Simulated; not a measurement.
# GaSb (model cell, started as layered BN type): from the cell to its phonons

Aim: the vibrations of GaSb (model cell, started as layered BN type), their spectra, and whether the structure is stable.

Program: an electronic-structure code. Level of theory: DFT PBEsol, scalar-relativistic, plane waves, PAW; PAW set soft_1. Results are calculated unless marked as measured.

Most raw output is cut from this account.

The structure was built from a prototype and need not be the compound's stable phase.

### 1. Starting point

Symmetry: P6_3/mmc, No. 194, hexagonal system. The conventional cell has a = 4.573 Å, b = 4.573 Å, c = 6.601 Å, α = 90.00°, β = 90.00°, γ = 120.00°. Nearest to Ga lie 3 Sb at 2.64 Å. Sb has 3 Ga at 2.64 Å nearest. Farther neighbours are not listed.

As a file:

```cif
data_structure
_symmetry_space_group_name_H-M 'P 1'
_symmetry_Int_Tables_number 1
_cell_length_a 4.5733
_cell_length_b 4.5733
_cell_length_c 6.6010
_cell_angle_alpha 90.000
_cell_angle_beta 90.000
_cell_angle_gamma 120.000
_cell_volume 119.56
loop_
_atom_site_label
_atom_site_type_symbol
_atom_site_fract_x
_atom_site_fract_y
_atom_site_fract_z
_atom_site_occupancy
Ga1 Ga 0.33333 0.66667 0.25000 1
Ga2 Ga 0.66667 0.33333 0.75000 1
Sb3 Sb 0.66667 0.33333 0.25000 1
Sb4 Sb 0.33333 0.66667 0.75000 1
```

### 2. Bringing the structure to rest

The cell and atoms are relaxed, since residual forces and stress would shift the frequencies.

File input.yaml:

```yaml
crystal:
  lattice:
    - [4.57331, 0.0, 0.0]
    - [-2.28665, 3.9606, 0.0]
    - [0.0, 0.0, 6.601]
  atoms:
    - { symbol: Ga, position: [0.333333, 0.666667, 0.25] }
    - { symbol: Ga, position: [0.666667, 0.333333, 0.75] }
    - { symbol: Sb, position: [0.666667, 0.333333, 0.25] }
    - { symbol: Sb, position: [0.333333, 0.666667, 0.75] }
kpoints:
  mp_grid: { grid: [12, 12, 6] }
hamiltonian:
  xc: pbesol
  pseudopotentials: { kind: paw, paw: { folder: soft_1 }, xc_functional: pbe }
scf:
  occupations: { method: gaussian, width: 0.1 }
output:
  forces: true
  stress: true
  eigenvalues: true
relax:
  adjacent_minimum: "off"
  f_tol: 0.005
  max_steps: 80
  cell: { stress_tol: 0.05 }
```

Run with:

```
dft run input.yaml --threads 4 --pin off --max-ram 10240MiB --backend cpu --events-out ev --progress --plain --runs-dir out
```

Elapsed: 33 s, on 4 threads of Arm Neoverse V2, shared host; peak memory 0.52 GiB; 2.1 min of CPU time.

The steps of the relaxation:

| step | energy less that of the first step (eV) | largest force component (eV/Å) | pressure (GPa) | volume (Å³) |
| --- | --- | --- | --- | --- |
| 1 | 0.0000 | 0.0000 | -1.64 | 119.56 |
| 2 | -0.1558 | 0.0000 | -0.30 | 113.58 |
| 3 | -0.2892 | 0.0000 | -0.38 | 112.01 |
| 4 | -0.2927 | 0.0000 | 1.41 | 108.38 |
| 5 | -0.3142 | 0.0000 | -0.02 | 111.09 |
| 6 | -0.3151 | 0.0000 | -0.02 | 111.13 |
| 7* | -0.3143 | 0.0000 | -0.03 | 111.13 |

Relaxation steps marked * repeat the geometry before them on a plane-wave basis chosen anew for their cell, so energy and pressure can jump there.

Forces are held to the 24 operations that the run works with; a distortion that breaks them can't arise in this run.

| cell as run | before | after | change |
| --- | --- | --- | --- |
| a (Å) | 4.573 | 4.718 | +3.2 % |
| b (Å) | 4.573 | 4.718 | +3.2 % |
| c (Å) | 6.601 | 5.765 | -12.7 % |
| volume (Å³/atom) | 29.89 | 27.78 | -7.1 % |

The relaxed structure:

```xyz
4
Lattice="4.7177 0.0000 0.0000 -2.3589 4.0857 0.0000 0.0000 0.0000 5.7653" Properties=species:S:1:pos:R:3 pbc="T T T"
Ga    0.0000    2.7238    1.4413
Ga    2.3589    1.3619    4.3240
Sb    2.3589    1.3619    1.4413
Sb    0.0000    2.7238    4.3240
```

This step gave:

| Item | Value |
| --- | --- |
| pressure | -0.02602 GPa |
| volume per atom | 27.78 Å³ |
| gap on the k-mesh | 0 eV |

In this step the volume went from 29.89 to 27.78 Å³/atom.

### 3. Relaxing to small forces for the phonons

Phonons need a cell at rest on their own settings, so the relaxation is repeated with tight tolerances on forces and stress on the k mesh and occupations of the first response run.

input.yaml, the sections that differ from step 2:

```yaml
crystal:
  lattice:
    - [4.7177103947, -2.9779e-06, 0.0]
    - [-2.3588526184, 4.0856585385, 0.0]
    - [0.0, 0.0, 5.7652919217]
  atoms:
    - { symbol: Ga, position: [0.3333333333, 0.6666666667, 0.25] }
    - { symbol: Ga, position: [0.6666666667, 0.3333333333, 0.75] }
    - { symbol: Sb, position: [0.6666666667, 0.3333333333, 0.25] }
    - { symbol: Sb, position: [0.3333333333, 0.6666666667, 0.75] }
scf:
  occupations: { method: methfessel_paxton, width: 0.2 }
relax:
  adjacent_minimum: "off"
  f_tol: 0.001
  max_steps: 60
  cell: { stress_tol: 0.01 }
# kpoints, hamiltonian, output: as in step 2
```

Run time: 15 s. Hardware: 4 threads; peak memory 0.49 GiB.

Little changed from the start: no atom moved by 0.005 Å and no cell edge by 0.1 %.

Numbers from this step:

| Quantity | Value |
| --- | --- |
| pressure | -4.26e-4 GPa |
| volume per atom | 27.77 Å³ |

The forces vanish by symmetry and the pressure is 0.000 GPa, within the tolerances set. The cell now holds 27.77 Å³/atom.

### 4. Modes at Γ

The zone centre comes first: it holds the modes that light can see, as far as symmetry allows. No field response is asked, since the mesh shows no gap.

input.yaml, the sections that differ from step 3:

```yaml
crystal:
  lattice:
    - [4.7160150882, -2.9768e-06, 0.0]
    - [-2.3580049661, 4.0841903594, 0.0]
    - [0.0, 0.0, 5.7660595126]
  atoms:
    - { symbol: Ga, position: [0.3333333333, 0.6666666667, 0.25] }
    - { symbol: Ga, position: [0.6666666667, 0.3333333333, 0.75] }
    - { symbol: Sb, position: [0.6666666667, 0.3333333333, 0.25] }
    - { symbol: Sb, position: [0.3333333333, 0.6666666667, 0.75] }
output:
  eigenvalues: true
phonons:
  method: dfpt
# kpoints, hamiltonian, scf: as in step 3
# relax: removed
```

Wall time 100 s (4 threads); peak memory 2.8 GiB; 6.3 min of CPU time.

This step gave:

```
sum-rule residual before enforcement                    : 7.63e-5 eV/Å²
point group                                             : 6/mmm
highest optical mode at the zone centre (no LO-TO term) : 184.1 cm⁻¹
lowest optical zone-centre mode                         : 29.72 cm⁻¹
```

Patterns of degenerate modes are one choice out of their space. The modes at Γ (shares of kinetic energy by element, %):

| mode | frequency (cm⁻¹) | symmetry | Ga % | Sb % |
| --- | --- | --- | --- | --- |
| 1 | 0.0 | acoustic | 36 | 64 |
| 2 | 0.0 | acoustic | 36 | 64 |
| 3 | 0.0 | acoustic | 36 | 64 |
| 4 | 29.7 | E2g | 42 | 58 |
| 5 | 29.7 | E2g | 42 | 58 |
| 6 | 45.8 | B1g | 48 | 52 |
| 7 | 102.5 | B1g | 52 | 48 |
| 8 | 103.8 | A2u | 64 | 36 |
| 9 | 180.4 | E1u | 64 | 36 |
| 10 | 180.4 | E1u | 64 | 36 |
| 11 | 184.1 | E2g | 58 | 42 |
| 12 | 184.1 | E2g | 58 | 42 |

Displacements in mode 5 (29.7 cm⁻¹), the largest set to 1:
```
Ga1  0.47 -1.00  0.00
Ga2 -0.47  1.00  0.00
Sb3  0.42 -0.89  0.00
Sb4 -0.42  0.89  0.00
```

Displacements in mode 10 (180.4 cm⁻¹), the largest set to 1:
```
Ga1  0.00  1.00  0.00
Ga2  0.00  1.00  0.00
Sb3  0.00 -0.57  0.00
Sb4  0.00 -0.57  0.00
```

Before it was imposed, the acoustic sum rule was missed by 7.6e-5 eV/Å². Small misses are needed for a sound result but don't prove that mesh and cutoff are converged. The lowest optical mode is real, 29.7 cm⁻¹.

### 5. Response at finite wavevector

Stability and thermal properties need the whole zone. Linear response on a 3×3×2 q mesh gives force constants as far as a supercell of that size would.

input.yaml, as its differences from that of step 4:

```diff
@@ -21 +21,9 @@
   method: dfpt
+  qmesh: [3, 3, 2]
+  temperatures: { t_max: 1000, t_step: 50 }
+  qpath:
+    path:
+      - [[0.0, 0.0, 0.0], [0.5, 0.0, 0.0], [0.33333333, 0.33333333, 0.0], [0.0, 0.0, 0.0], [0.0, 0.0, 0.5], [0.5, 0.0, 0.5], [0.33333333, 0.33333333, 0.5], [0.0, 0.0, 0.5]]
+      - [[0.5, 0.0, 0.5], [0.5, 0.0, 0.0]]
+      - [[0.33333333, 0.33333333, 0.5], [0.33333333, 0.33333333, 0.0]]
+    npoints: 10
```

The job ended after 15 min (4 threads; peak memory 5 GiB).

Numbers from this step:

```
sum-rule residual before enforcement                       : 8.09e-5 eV/Å²
lowest frequency on the path                               : 0 cm⁻¹
highest frequency on the path or at a solved wavevector    : 184.8 cm⁻¹
mean frequency                                             : 98.9 cm⁻¹
Debye temperature (second moment)                          : 210 K
logarithmic mean frequency                                 : 80.4 cm⁻¹
lowest mode on the q mesh (acoustic modes at Γ apart)      : 12.87 cm⁻¹
zero-point energy per atom                                 : 18.4 meV
heat capacity at 300 K                                     : 24.34 J/(mol atoms K)
vibrational entropy at 300 K                               : 49.03 J/(mol atoms K)
edges of the widest gap between branches, on path and mesh : 120.2, 142.4 cm⁻¹
```

Frequencies (cm⁻¹) solved at each irreducible wavevector; negative means imaginary. Frequencies by wavevector, by row:

| q in reciprocal lattice units | star | mode 1 | mode 2 | mode 3 | mode 4 | mode 10 | mode 11 | mode 12 |
| --- | --- | --- | --- | --- | --- | --- | --- | --- |
| 0 0 0 | 1 | 0 | 0 | 0 | 29.7 | 180.4 | 184.1 | 184.1 |
| 0 0 -0.5 | 1 | 22.1 | 22.1 | 22.1 | 22.1 | 184.5 | 184.5 | 184.5 |
| 0 0.3333 0 | 6 | 12.9 | 32.7 | 34.6 | 49.8 | 166.7 | 168.3 | 177 |
| 0 0.3333 -0.5 | 6 | 25.1 | 25.1 | 50 | 50 | 162.3 | 172.9 | 172.9 |
| 0.3333 0.3333 0 | 2 | 31.2 | 47.5 | 47.5 | 52.8 | 146.8 | 165.1 | 179.4 |
| 0.3333 0.3333 -0.5 | 2 | 44.1 | 44.1 | 49.9 | 49.9 | 143.6 | 173.8 | 173.8 |

Interpolated from a 3×3×2 q mesh. The phonon branches at the labelled points (cm⁻¹):

| point | branch 1 | branch 2 | branch 3 | branch 4 | branch 9 | branch 10 | branch 11 | branch 12 |
| --- | --- | --- | --- | --- | --- | --- | --- | --- |
| Γ | 0 | 0 | 0 | 30 | 180 | 180 | 184 | 184 |
| halfway | 12 | 24 | 39 | 49 | 163 | 170 | 176 | 179 |
| M | 12 | 20 | 43 | 48 | 142 | 153 | 165 | 176 |
| halfway | 23 | 36 | 44 | 49 | 143 | 152 | 165 | 178 |
| K | 31 | 48 | 48 | 53 | 147 | 147 | 165 | 179 |
| halfway | 17 | 28 | 39 | 50 | 158 | 168 | 172 | 179 |
| Γ | 0 | 0 | 0 | 30 | 180 | 180 | 184 | 184 |
| halfway | 12 | 12 | 28 | 28 | 182 | 182 | 185 | 185 |
| A | 22 | 22 | 22 | 22 | 184 | 184 | 184 | 184 |
| halfway | 27 | 27 | 49 | 49 | 171 | 171 | 176 | 176 |
| L | 18 | 18 | 50 | 50 | 148 | 148 | 171 | 171 |
| halfway | 32 | 32 | 51 | 51 | 146 | 146 | 172 | 172 |
| H | 44 | 44 | 50 | 50 | 144 | 144 | 174 | 174 |
| halfway | 30 | 30 | 51 | 51 | 167 | 167 | 175 | 175 |
| A | 22 | 22 | 22 | 22 | 184 | 184 | 184 | 184 |
| jump to L | 18 | 18 | 50 | 50 | 148 | 148 | 171 | 171 |
| halfway | 14 | 20 | 46 | 51 | 143 | 152 | 167 | 174 |
| M | 12 | 20 | 43 | 48 | 142 | 153 | 165 | 176 |
| jump to H | 44 | 44 | 50 | 50 | 144 | 144 | 174 | 174 |
| halfway | 39 | 47 | 47 | 53 | 145 | 145 | 168 | 178 |
| K | 31 | 48 | 48 | 53 | 147 | 147 | 165 | 179 |

Tetrahedra on a 15×15×12 mesh, mean over bins of 2 cm-1. Interpolated from a 3×3×2 q mesh. The phonon density of states by wavenumber; read off at these points:

| wavenumber (cm⁻¹) | phonon density of states (1/cm⁻¹/cell) |
| --- | --- |
| 1.0 | 1.4e-4 |
| 5.0 | 0.00276 |
| 11.0 | 0.0131 |
| 15.0 | 0.0499 |
| 21.0 | 0.0713 |
| 25.0 | 0.0812 |
| 31.0 | 0.105 |
| 33.0 | 0.112 |
| 35.0 | 0.101 |
| 41.0 | 0.0689 |
| 45.0 | 0.0826 |
| 49.0 | 0.27 |
| 51.0 | 0.231 |
| 55.0 | 0.0129 |
| 61.0 | 0.0195 |
| 65.0 | 0.0246 |
| 71.0 | 0.0359 |
| 75.0 | 0.0399 |
| 81.0 | 0.0370 |
| 85.0 | 0.0561 |
| 91.0 | 0.0622 |
| 95.0 | 0.120 |
| 101.0 | 0.108 |
| 105.0 | 0.110 |
| 111.0 | 0.137 |
| 115.0 | 0.0546 |
| 121.0 | 2.6e-4 |
| 125.0 | 0 |
| 131.0 | 0 |
| 135.0 | 0 |
| 141.0 | 0 |
| 145.0 | 0.0799 |
| 151.0 | 0.0631 |
| 155.0 | 0.0572 |
| 161.0 | 0.0433 |
| 165.0 | 0.109 |
| 171.0 | 0.133 |
| 175.0 | 0.182 |
| 177.0 | 0.229 |
| 181.0 | 0.0835 |
| 185.0 | 0.00881 |

Phonopy on the run's constants, 13x13x11 mesh, Gaussian sigma 2.0 cm-1. Interpolated from a 3×3×2 q mesh. Table of partial phonon density of states by wavenumber; read off at these points; values in 1/cm⁻¹/cell:

| wavenumber (cm⁻¹) | Ga | Sb |
| --- | --- | --- |
| -5.0 | 7.7e-6 | 7.7e-6 |
| 0.0 | 2.0e-4 | 3.6e-4 |
| 5.0 | 0.00128 | 0.00225 |
| 10.0 | 0.00535 | 0.00908 |
| 15.0 | 0.0180 | 0.0294 |
| 20.0 | 0.0251 | 0.0403 |
| 25.0 | 0.0308 | 0.0497 |
| 30.0 | 0.0348 | 0.0581 |
| 35.0 | 0.0386 | 0.0662 |
| 40.0 | 0.0231 | 0.0433 |
| 45.0 | 0.0306 | 0.0718 |
| 50.0 | 0.0601 | 0.150 |
| 55.0 | 0.0120 | 0.0338 |
| 60.0 | 0.00680 | 0.0120 |
| 65.0 | 0.00733 | 0.0173 |
| 70.0 | 0.0101 | 0.0263 |
| 75.0 | 0.00903 | 0.0293 |
| 80.0 | 0.00982 | 0.0271 |
| 85.0 | 0.0109 | 0.0374 |
| 90.0 | 0.0184 | 0.0392 |
| 95.0 | 0.0710 | 0.0357 |
| 95.9 | 0.0776 | 0.0333 |
| 100.0 | 0.0643 | 0.0441 |
| 105.0 | 0.0546 | 0.0538 |
| 110.0 | 0.0631 | 0.0469 |
| 115.0 | 0.0331 | 0.0270 |
| 120.0 | 0.00678 | 0.00621 |
| 125.0 | 7.0e-5 | 7.0e-5 |
| 130.0 | 0 | 0 |
| 135.0 | 1.1e-5 | 0 |
| 140.0 | 0.0116 | 1.7e-4 |
| 145.0 | 0.0692 | 0.00265 |
| 150.0 | 0.0537 | 0.00661 |
| 155.0 | 0.0454 | 0.00912 |
| 160.0 | 0.0358 | 0.0111 |
| 165.0 | 0.0629 | 0.0336 |
| 170.0 | 0.0829 | 0.0493 |
| 175.0 | 0.106 | 0.0702 |
| 176.6 | 0.111 | 0.0751 |
| 180.0 | 0.0732 | 0.0489 |
| 185.0 | 0.0156 | 0.0102 |
| 190.0 | 1.2e-4 | 7.8e-5 |
| 195.0 | 0 | 0 |

Harmonic thermodynamic functions per atom, from the density of states. Interpolated from a 3×3×2 q mesh. Thermodynamic functions, by row:

| T (K) | F_vib (meV/atom) | S (J/mol-atom/K) | C_V (J/mol-atom/K) |
| --- | --- | --- | --- |
| 0 | 18.4 | 0 | 0 |
| 50 | 15.87 | 11.72 | 13.86 |
| 100 | 6.5 | 23.8 | 20.5 |
| 200 | -26.92 | 39.28 | 23.64 |
| 300 | -73 | 49.03 | 24.34 |
| 400 | -127.6 | 56.07 | 24.6 |
| 500 | -188.7 | 61.57 | 24.72 |
| 600 | -254.9 | 66.09 | 24.79 |
| 700 | -325.4 | 69.91 | 24.83 |
| 800 | -399.7 | 73.23 | 24.86 |
| 900 | -477.1 | 76.16 | 24.87 |
| 1000 | -557.4 | 78.78 | 24.89 |

Harmonic mean-square displacement, third of the trace. Interpolated from a 3×3×2 q mesh. Mean square displacements, by row:

| T (K) | Ga1 U_eq (Å²) | Ga2 U_eq (Å²) | Sb3 U_eq (Å²) | Sb4 U_eq (Å²) |
| --- | --- | --- | --- | --- |
| 0 | 0.00333 | 0.00333 | 0.00269 | 0.00269 |
| 100 | 0.01397 | 0.01397 | 0.01309 | 0.01309 |
| 300 | 0.04044 | 0.04044 | 0.0384 | 0.0384 |
| 600 | 0.0806 | 0.0806 | 0.07664 | 0.07664 |

Symmetry leaves 6 wavevectors to solve. The lowest mode among them, the acoustic zeros apart, lies at q = (0, 0.333, 0) and is real, 12.9 cm⁻¹.

### 6. Isotope substitution, element Ga, natural mass 69.723 amu

An isotope changes the mass and not the force constants, so no new electronic calculation is needed; the shifts show which modes move this element.

The same force constants with the mass of Ga changed from 69.723 to 70.925 u (phonopy, no LO-TO term). Both lists are sorted by frequency; levels can cross, so a row need not hold one and the same mode. Modes under 3 cm⁻¹ are left out. Isotope shifts, by row, the first 40 of 45 rows:

| q | rank | natural mass (cm⁻¹) | changed mass (cm⁻¹) |
| --- | --- | --- | --- |
| 0 0 0 | 4 | 29.72 | 29.62 |
| 0 0 0 | 5 | 29.72 | 29.62 |
| 0 0 0 | 6 | 45.79 | 45.6 |
| 0 0 0 | 7 | 102.5 | 102 |
| 0 0 0 | 8 | 103.8 | 103.2 |
| 0 0 0 | 9 | 180.4 | 179.4 |
| 0 0 0 | 10 | 180.4 | 179.4 |
| 0 0 0 | 11 | 184.1 | 183.2 |
| 0 0 0 | 12 | 184.1 | 183.2 |
| 0 0 -0.5 | 1 | 22.07 | 22 |
| 0 0 -0.5 | 2 | 22.07 | 22 |
| 0 0 -0.5 | 3 | 22.07 | 22 |
| 0 0 -0.5 | 4 | 22.07 | 22 |
| 0 0 -0.5 | 5 | 75.49 | 75.41 |
| 0 0 -0.5 | 6 | 75.49 | 75.41 |
| 0 0 -0.5 | 7 | 112.8 | 112 |
| 0 0 -0.5 | 8 | 112.8 | 112 |
| 0 0 -0.5 | 9 | 184.5 | 183.5 |
| 0 0 -0.5 | 10 | 184.5 | 183.5 |
| 0 0 -0.5 | 11 | 184.5 | 183.5 |
| 0 0 -0.5 | 12 | 184.5 | 183.5 |
| 0 0.3333 0 | 1 | 12.87 | 12.83 |
| 0 0.3333 0 | 2 | 32.71 | 32.61 |
| 0 0.3333 0 | 3 | 34.57 | 34.44 |
| 0 0.3333 0 | 4 | 49.76 | 49.54 |
| 0 0.3333 0 | 5 | 68.2 | 68.07 |
| 0 0.3333 0 | 6 | 85.03 | 84.83 |
| 0 0.3333 0 | 7 | 101.7 | 101.2 |
| 0 0.3333 0 | 8 | 112.9 | 112.4 |
| 0 0.3333 0 | 9 | 153 | 152 |
| 0 0.3333 0 | 10 | 166.7 | 165.8 |
| 0 0.3333 0 | 11 | 168.3 | 167.3 |
| 0 0.3333 0 | 12 | 177 | 176.2 |
| 0 0.3333 -0.5 | 1 | 25.06 | 24.98 |
| 0 0.3333 -0.5 | 2 | 25.06 | 24.98 |
| 0 0.3333 -0.5 | 3 | 49.98 | 49.94 |
| 0 0.3333 -0.5 | 4 | 49.98 | 49.94 |
| 0 0.3333 -0.5 | 5 | 84.57 | 84.28 |
| 0 0.3333 -0.5 | 6 | 84.57 | 84.28 |
| 0 0.3333 -0.5 | 7 | 102.7 | 102 |

A mode of this element alone would shift by -0.85 %. The highest zone-centre frequency without the field goes from 184.1 to 183.2 cm⁻¹ (-0.5 %). The product of the frequency ratios over all optical modes at Γ is 0.959; the product rule, (m/m′)^(3k/2) (M′/M)^(3/2) with k = 2 such atoms and M the mass of the cell, gives 0.959.

### 7. Another isotope, element Sb, natural mass 121.76 amu

The same for Sb, from 121.76 to 122.90 u.

The same force constants with the mass of Sb changed from 121.760 to 122.904 u (phonopy, no LO-TO term). Both lists are sorted by frequency; levels can cross, so a row need not hold one and the same mode. Modes under 3 cm⁻¹ are left out. Isotope shifts, by row, the first 40 of 45 rows:

| q | rank | natural mass (cm⁻¹) | changed mass (cm⁻¹) |
| --- | --- | --- | --- |
| 0 0 0 | 4 | 29.72 | 29.64 |
| 0 0 0 | 5 | 29.72 | 29.64 |
| 0 0 0 | 6 | 45.79 | 45.67 |
| 0 0 0 | 7 | 102.5 | 102.3 |
| 0 0 0 | 8 | 103.8 | 103.6 |
| 0 0 0 | 9 | 180.4 | 180.1 |
| 0 0 0 | 10 | 180.4 | 180.1 |
| 0 0 0 | 11 | 184.1 | 183.7 |
| 0 0 0 | 12 | 184.1 | 183.7 |
| 0 0 -0.5 | 1 | 22.07 | 22.01 |
| 0 0 -0.5 | 2 | 22.07 | 22.01 |
| 0 0 -0.5 | 3 | 22.07 | 22.01 |
| 0 0 -0.5 | 4 | 22.07 | 22.01 |
| 0 0 -0.5 | 5 | 75.49 | 75.17 |
| 0 0 -0.5 | 6 | 75.49 | 75.17 |
| 0 0 -0.5 | 7 | 112.8 | 112.7 |
| 0 0 -0.5 | 8 | 112.8 | 112.7 |
| 0 0 -0.5 | 9 | 184.5 | 184.2 |
| 0 0 -0.5 | 10 | 184.5 | 184.2 |
| 0 0 -0.5 | 11 | 184.5 | 184.2 |
| 0 0 -0.5 | 12 | 184.5 | 184.2 |
| 0 0.3333 0 | 1 | 12.87 | 12.83 |
| 0 0.3333 0 | 2 | 32.71 | 32.62 |
| 0 0.3333 0 | 3 | 34.57 | 34.48 |
| 0 0.3333 0 | 4 | 49.76 | 49.65 |
| 0 0.3333 0 | 5 | 68.2 | 67.95 |
| 0 0.3333 0 | 6 | 85.03 | 84.74 |
| 0 0.3333 0 | 7 | 101.7 | 101.6 |
| 0 0.3333 0 | 8 | 112.9 | 112.6 |
| 0 0.3333 0 | 9 | 153 | 152.9 |
| 0 0.3333 0 | 10 | 166.7 | 166.4 |
| 0 0.3333 0 | 11 | 168.3 | 168.1 |
| 0 0.3333 0 | 12 | 177 | 176.7 |
| 0 0.3333 -0.5 | 1 | 25.06 | 24.99 |
| 0 0.3333 -0.5 | 2 | 25.06 | 24.99 |
| 0 0.3333 -0.5 | 3 | 49.98 | 49.76 |
| 0 0.3333 -0.5 | 4 | 49.98 | 49.76 |
| 0 0.3333 -0.5 | 5 | 84.57 | 84.34 |
| 0 0.3333 -0.5 | 6 | 84.57 | 84.34 |
| 0 0.3333 -0.5 | 7 | 102.7 | 102.6 |

A mode of this element alone would shift by -0.47 %. The highest zone-centre frequency without the field goes from 184.1 to 183.7 cm⁻¹ (-0.2 %). The product of the frequency ratios over all optical modes at Γ is 0.981; the product rule, (m/m′)^(3k/2) (M′/M)^(3/2) with k = 2 such atoms and M the mass of the cell, gives 0.981.

### 8. What came out

* space group after relaxation (within 0.01 Å): P6_3/mmc
* volume per atom: 27.8 Å³
* electronic character: no gap on this mesh
* highest optical mode at the zone centre (no LO-TO term): 184 cm⁻¹
* lowest optical zone-centre mode: 29.7 cm⁻¹
* lowest mode on the q mesh (acoustic modes at Γ apart): 12.9 cm⁻¹
* highest frequency on the path or at a solved wavevector: 185 cm⁻¹
* zero-point energy per atom: 18.4 meV
* heat capacity at 300 K: 24.3 J/(mol atoms K)
* vibrational entropy at 300 K: 49.0 J/(mol atoms K)
* Debye temperature (second moment): 210 K
* imaginary modes on the 3×3×2 q mesh: none

What this shows: The structure is a minimum as far as tested: no mode is imaginary at the 6 irreducible wavevectors of the 3×3×2 mesh, and the softest away from the acoustic zeros lies at 13 cm⁻¹. The optical modes at Γ span 30 to 184 cm⁻¹. On the path and the mesh, the widest gap between branches runs from 120 to 142 cm⁻¹. With no gap, or one that is small against the smearing, the frequencies hang on the k mesh and the smearing, most of all near Kohn anomalies. Spin-orbit coupling is left out, which can matter for the heavy elements here. The PAW files were made for PBE and serve the other functionals too. The starting cell was built on a prototype and not taken from a measurement, so the phase need not exist. These are harmonic frequencies at zero temperature: anharmonic shifts, linewidths and thermal expansion are left out.

[Logs are printed without paths, hosts, clocks, repeated set-up lines and the standing remarks that a program may print on its own settings, such as how far it seeks lower states.]

[Hosts, paths, dates, database ids (printed as entryN), source tags and the programs' standing remarks are cut or masked in the printed files.]
